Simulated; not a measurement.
# Ge2As4W (MoSi2N4-type monolayer): the gap up the ladder of methods, part 2 of 2

Aim: the gap of Ge2As4W (MoSi2N4-type monolayer) at several levels of theory on one structure, with the time that each takes.

Density functionals, hybrids and G0W0, plane waves, PAW. Known limits of the many-body steps: not at the basis limit; coarse mesh for a sheet; no spin-orbit coupling.

So far. Step 5 (HSE06 on the 6×6×1 mesh): The gap stands +0.25 eV against LDA. Step 6 (PBE0 on the 6×6×1 mesh): The gap stands +0.82 eV against LDA.

In doubt: masses and optical values from hybrid runs of this build are listed as unsure (step 8), which bears on the screening that GW takes from such a start.

## Step 7: G0W0@LDA, 6×6×1 mesh, 580 empty bands, screening to 65 eV, PAW set soft_1 files

G0W0 replaces the xc potential by the self-energy, built once from these orbitals. Only a window of levels is corrected, while the sums run over the empty bands that the input names. This step takes PAW set soft_1 files.

This step: G0W0 on LDA, plane waves, PAW; PAW set soft_1.

The input, input.yaml:

```yaml
crystal:
  lattice:
    - [3.6098771035, 0.0, 0.0]
    - [-1.8049385518, 3.1262452762, 0.0]
    - [0.0, 0.0, 43.2]
  atoms:
    - { symbol: W, position: [0.0, 0.0, 0.5] }
    - { symbol: As, position: [0.3333333333, 0.6666666667, 0.5335697027] }
    - { symbol: As, position: [0.3333333333, 0.6666666667, 0.4664302973] }
    - { symbol: Ge, position: [0.3333333333, 0.6666666667, 0.5889312921] }
    - { symbol: Ge, position: [0.3333333333, 0.6666666667, 0.4110687079] }
    - { symbol: As, position: [0.6666666667, 0.3333333333, 0.6157689906] }
    - { symbol: As, position: [0.6666666667, 0.3333333333, 0.3842310094] }
  periodic: [true, true, false]
kpoints:
  mp_grid: { grid: [6, 6, 1] }
hamiltonian:
  xc: lda
  pseudopotentials: { kind: paw, paw: { folder: soft_1 }, xc_functional: pbe }
scf:
  occupations: { method: fixed }
  convergence: { dr2_threshold: 1.0e-10 }
gw:
  n_empty_bands: 580
  ecut_chi: 65.0
  qp_bands: [v2, c2]
  qp_kpoints: band_edges
  screening: { model: contour_deformation }
```

The run is started by

```console
> dft run input.yaml --threads 8 --pin off --max-ram 17510MiB --backend cpu --events-out ev --progress --plain --runs-dir out
```

Numbers of over 12 decimals in the logs are rounded to 6 here.

What it wrote:

```text
[...]
Crystal: 7 atoms, lattice volume = 487.528 Å³
Basis set: ecut = 420 eV, 9409 PW (Γ)
Bands: 62, of which v1, the nominal top of the filled ones, is band 51 counted from 1 (50 counted from 0)
Symmetry: 12 space group operations
[...]
k-points: 7 of 36 (time reversal used)
[...]
5    53     -3.6072   -14.1615    -3.9123   -18.9348  0.6247    -3.0243    -2.7461  root ?
     6    50     -6.8959   -15.4535     1.7133   -13.6386  0.6550    -6.9992    -6.9974  root
     6    51     -5.0552   -18.4434     0.0591   -18.7473  0.6606    -4.7058    -4.6922  root
     6    52     -4.6086   -14.9503    -3.2094   -18.6559  0.6555    -4.0625    -4.1125  root ?
     6    53     -4.2496   -12.3610    -3.3002   -16.5187  0.6783    -3.6368    -3.3921  root ?
[key lines of the parts left out:]
SCF converged after 14 iterations
Free energy (F): -37656.297058 eV
Fermi energy:    -5.055202 eV
```

It took 10 min on 8 threads of Arm Neoverse V2, shared host; peak memory 15 GiB.

Numbers from this step:

```
bands summed                                 : 631
plane waves in the screening matrix          : 615
G0W0 gap on the mesh                         : 0.5798 eV
k of the valence top                         : 0.3333, 0.3333, 0
k of the conduction bottom                   : 0.3333, 0.3333, 0
starting gap on the mesh                     : 0.4466 eV
least direct G0W0 gap on the computed points : 0.5798 eV
```

The gap on the mesh goes from 0.45 eV to 0.58 eV, a correction of +0.13 eV. The program marks an edge row as in doubt. Between the two edge states, bare exchange in place of the xc potential would open the gap by 3.40 eV, and correlation takes back 3.27 eV.

## Step 8: G0W0@HSE06, 6×6×1 mesh, 269 empty bands, screening to 39 eV, PAW set soft_1 files

The same correction from a different start measures what one shot leaves open. Bands and cutoff are not those of the step before, so part of the change comes from them.

This step: G0W0 on HSE06, plane waves, PAW; PAW set soft_1.

input.yaml: that of step 7 with these lines changed.

```diff
@@ -17,10 +17,9 @@
 hamiltonian:
-  xc: lda
-  pseudopotentials: { kind: paw, paw: { folder: soft_1 }, xc_functional: pbe }
+  xc: hse06
+  pseudopotentials: { kind: paw, paw: { folder: soft_1 } }
 scf:
   occupations: { method: fixed }
-  convergence: { dr2_threshold: 1.0e-10 }
 gw:
-  n_empty_bands: 580
-  ecut_chi: 65.0
+  n_empty_bands: 269
+  ecut_chi: 39.0
   qp_bands: [v2, c2]
```

What it wrote:

```text
[...]
Crystal: 7 atoms, lattice volume = 487.528 Å³
Basis set: ecut = 420 eV, 9409 PW (Γ)
Bands: 62, of which v1, the nominal top of the filled ones, is band 51 counted from 1 (50 counted from 0)
Symmetry: 12 space group operations
[...]
k-points: 7 of 36 (time reversal used)
[...]
1    53     -2.3925   -10.2969    -3.4507   -14.1097  0.7305    -2.0115    -2.0304  root
[...]
5    53     -3.0861   -13.7276    -3.6854   -17.8607  0.7030    -2.6003    -2.6384  root
     6    50     -7.2834   -15.4473     1.9027   -13.7597  0.7087    -7.0719    -7.0684  root
     6    51     -5.0563   -18.3120     0.3802   -18.4013  0.7139    -4.5990    -4.5867  root
     6    52     -4.3550   -14.8140    -2.7235   -18.0483  0.7100    -3.7889    -3.8441  root ?
     6    53     -3.7304   -11.9914    -3.2077   -15.6678  0.7284    -3.2240    -3.2617  root
[key lines of the parts left out:]
Free energy (F): -38407.399764 eV
Fermi energy:    -5.056288 eV
```

Elapsed: 6.6 min, on 8 threads; peak memory 9.8 GiB.

This step gave:

```
bands summed                                 : 320
plane waves in the screening matrix          : 253
G0W0 gap on the mesh                         : 0.7426 eV
k of the valence top                         : 0.3333, 0.3333, 0
k of the conduction bottom                   : 0.3333, 0.3333, 0
starting gap on the mesh                     : 0.7013 eV
least direct G0W0 gap on the computed points : 0.7426 eV
```

Against the run with 6×6×1 mesh, 580 empty bands, screening to 65 eV, PAW set soft_1 files on LDA, the gap moves by +0.16 eV, while the start moved by +0.25 eV.

## Step 9: All levels together

Times are wall times on 8 threads of Arm Neoverse V2, shared host, good to a factor of about two. G0W0 rows are gaps on the mesh, lowered by the amount that the mesh misses the start's edges, a rough step that assumes the same correction there, and left as they are where G0W0 moved an edge. Each GW time includes its own self-consistent start, and the row with a band path holds that path's cost.

```tsv
level	mesh	empty bands, cutoff	gap (eV)	least direct gap (eV)	time
LDA	6×6×1	-	0.45	0.45	9.8 s
LDA+SOC	9×9×1	-	0.16	0.16	1.9 min
r2SCAN	9×9×1	-	0.53	0.53	14 s
HSE06	6×6×1	-	0.70	0.70	1.9 min
PBE0	6×6×1	-	1.26	1.26	1.8 min
G0W0@LDA	6×6×1	580, 65 eV	0.58	-	10 min
G0W0@HSE06	6×6×1	269, 39 eV	0.74	-	6.6 min
```

## Step 10: What came out

| Property | Result |
| --- | --- |
| LDA | 0.45 eV |
| LDA+SOC | 0.16 eV |
| r2SCAN | 0.53 eV |
| HSE06 | 0.70 eV |
| PBE0 | 1.26 eV |
| G0W0@LDA | 0.58 eV (631 bands) |
| G0W0@HSE06 | 0.74 eV (320 bands) |
| how G0W0 is read | gap on the mesh, lowered by the amount that the mesh misses the start's edges, a rough step that assumes the same correction there |
| known limits | not at the basis limit; coarse mesh for a sheet; no spin-orbit coupling |

The lowest rung within 0.25 eV of G0W0@LDA is LDA (0.45 eV). Of the functionals, r2SCAN lies nearest G0W0@LDA (−0.05 eV), at 0.022 times its time. The G0W0 values span 0.16 eV over their starting points, which themselves span 0.25 eV; the highest and lowest are at different counts of bands, so the spread is not like for like. PBE0 lies 0.56 eV above HSE06, from the long-range exchange that HSE06 screens away. Spin-orbit coupling changes the LDA gap by −0.28 eV; only rows marked SOC hold it. The G0W0 rows differ in bands and cutoff, so their differences hold a basis part of either sign. Bands and cutoff are finite, so the gap is not at the basis limit. The miss can reach some tenths of an eV and take either sign; the mesh is an error of its own. Mesh or cutoff lie under what a gap needs, so these runs test behaviour and cost; their gaps are not to be quoted. The mesh in the plane is coarse for a sheet; gap and any exciton binding can still move on denser ones. The program marks a band-edge row as in doubt, so the gap is less sure than its digits.

[Paths, hosts, dates, memory and timing lines, banners, echoed tables and standing remarks are left out of the program output.]

[Logs are printed without paths, hosts, clocks, repeated set-up lines and the standing remarks that a program may print on its own settings, such as how far it seeks lower states.]

[Runs of the session that timed out or met a known fault of the program may be left out.]

[Cells called generated may have been cut or substituted from an entry of the Crystallography Open Database or the Materials Project.]

[Hosts, paths, dates, database ids (printed as entryN), source tags and the programs' standing remarks are cut or masked in the printed files.]
